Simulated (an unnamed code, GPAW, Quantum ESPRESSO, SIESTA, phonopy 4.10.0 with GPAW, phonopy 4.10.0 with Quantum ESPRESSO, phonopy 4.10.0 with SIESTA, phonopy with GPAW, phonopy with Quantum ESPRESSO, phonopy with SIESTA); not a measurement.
## LiZrBr3 (Pm-3m): zone-centre modes from displaced atoms

Is this structure of LiZrBr3 (Pm-3m) stable at the zone centre, and do the programs agree?

Main program and level: Quantum ESPRESSO 7.5; DFT LDA, scalar-relativistic, plane waves, PseudoDojo norm-conserving pseudopotentials (first level).

The structure was built from a prototype and need not be the compound's stable phase.

### Step 1. Starting point

The structure is cubic, space group Pm-3m (No. 221). Conventional cell: a = 5.013 Å, b = 5.013 Å, c = 5.013 Å, α = 90.00°, β = 90.00°, γ = 90.00°. Nearest to Li lie 12 Br at 3.54 Å. Zr has 6 Br at 2.51 Å nearest. Br has 2 Zr at 2.51 Å nearest. Farther neighbours and most contacts between anions are not listed.

### Step 2. A probe with smearing

A cheap run with smearing and empty bands tells whether the crystal has a gap, which sets the smearing width and the k meshes later on.

This step: DFT LDA, scalar-relativistic, plane waves, PAW; PAW set soft_1 (unnamed code).

The input, input.yaml:

```yaml
crystal:
  lattice:
    - [5.01297, 0.0, 0.0]
    - [0.0, 5.01297, 0.0]
    - [0.0, 0.0, 5.01297]
  atoms:
    - { symbol: Li, position: [0.0, 0.0, 0.0] }
    - { symbol: Zr, position: [0.5, 0.5, 0.5] }
    - { symbol: Br, position: [0.5, 0.0, 0.5] }
    - { symbol: Br, position: [0.5, 0.5, 0.0] }
    - { symbol: Br, position: [0.0, 0.5, 0.5] }
kpoints:
  mp_grid: { grid: [4, 4, 4] }
hamiltonian:
  xc: lda
  pseudopotentials: { kind: paw, paw: { folder: soft_1 }, xc_functional: pbe }
scf:
  occupations: { method: gaussian, width: 0.1 }
output:
  forces: true
  stress: true
  eigenvalues: true
```

Started as:

```sh
> dft run input.yaml --threads 4 --pin off --max-ram 9216MiB --backend cpu --events-out ev --progress --plain --runs-dir out
```

The runs that follow: relaxing the cell, Quantum ESPRESSO LDA; displaced cells, Quantum ESPRESSO LDA (own cell); from forces to phonons, Quantum ESPRESSO LDA (own cell); the level's own cell, SIESTA LDA DZP; forces on displaced atoms, SIESTA LDA DZP (own cell); from forces to phonons, SIESTA LDA DZP (own cell); side by side: Quantum ESPRESSO LDA PseudoDojo 66 (own cell) and SIESTA LDA DZP (own cell); displaced cells, GPAW LDA szp(dzp); force constants by phonopy, GPAW LDA szp(dzp); the two compared: Quantum ESPRESSO LDA PseudoDojo 66 (own cell) and GPAW LDA szp(dzp); all levels side by side. Settings of the main run: X LDA, P PseudoDojo norm-conserving, cutoff 66 Ry, smearing width 0.00735 Ry, 8×8×8 k-mesh, own relaxed cell on, 1×1×1 supercell, displacement 0.01 Å, n displaced cells 3.

Q: Predict the highest and lowest optical mode, Quantum ESPRESSO LDA PseudoDojo 66 (own cell).

With Quantum ESPRESSO LDA the optical modes of LiZrBr3 at the zone centre run from 154i to 266 cm⁻¹, so the structure is a saddle point at this level. In the first level's cell, GPAW LDA szp(dzp) misses Quantum ESPRESSO LDA PseudoDojo 66 by 5.3 % of its highest frequency (root mean square). Each in its own relaxed cell, SIESTA LDA DZP misses Quantum ESPRESSO LDA PseudoDojo 66 by 11 % of its highest frequency (root mean square).

- highest and lowest optical mode, Quantum ESPRESSO LDA PseudoDojo 66 (own cell): 266 and -154 cm⁻¹
- highest and lowest optical mode, SIESTA LDA DZP (own cell): 302 and -160 cm⁻¹
- highest and lowest optical mode, GPAW LDA szp(dzp): 282 and -134 cm⁻¹
- highest optical zone-centre mode (no LO-TO term) (first level): 265.6 cm⁻¹

SIESTA LDA DZP (own cell) and GPAW LDA szp(dzp) stand 12 % apart by the same measure. Imaginary modes count as negative numbers here; near zero a small change of the force constants moves a frequency far, so these shares overstate differences in soft modes and another measure could rank the levels otherwise. The forces of GPAW LDA szp(dzp) don't sum to zero, a ripple of the grid, which takes part in the differences above. Every level has imaginary modes at the zone centre, so this structure is a saddle point. These are harmonic frequencies at zero temperature: anharmonic shifts and linewidths and thermal expansion are left out. In a metal the frequencies hang on the k mesh and the smearing, most of all near Kohn anomalies. The unnamed code's run uses PAW files made for PBE under another functional. The structure is a hypothetical one, built on a prototype. The electrons are smeared by 0.1 eV in the forces, which acts like an electron temperature; in a metal or semimetal, modes can move by several per cent with it and with the k mesh.

Wall times in the study that this comes from, which may hold more runs than are used here (LDA, LiZrBr3, 5 atoms), on shared hosts:

| program | run | k-mesh | cutoff | basis | supercell | hardware | wall time |
| --- | --- | --- | --- | --- | --- | --- | --- |
| unnamed code | SCF | 4×4×4 | 420 eV | – | – | 4 threads of Arm Neoverse V2 | 0.73 s |

[Host names and launcher messages were left out of these logs when they were recorded.]

[Logs are printed without paths, hosts, clocks, repeated set-up lines and the standing remarks that a program may print on its own settings, such as how far it seeks lower states.]

[Hosts, paths, dates, database ids (printed as entryN), source tags and the programs' standing remarks are cut or masked in the printed files.]
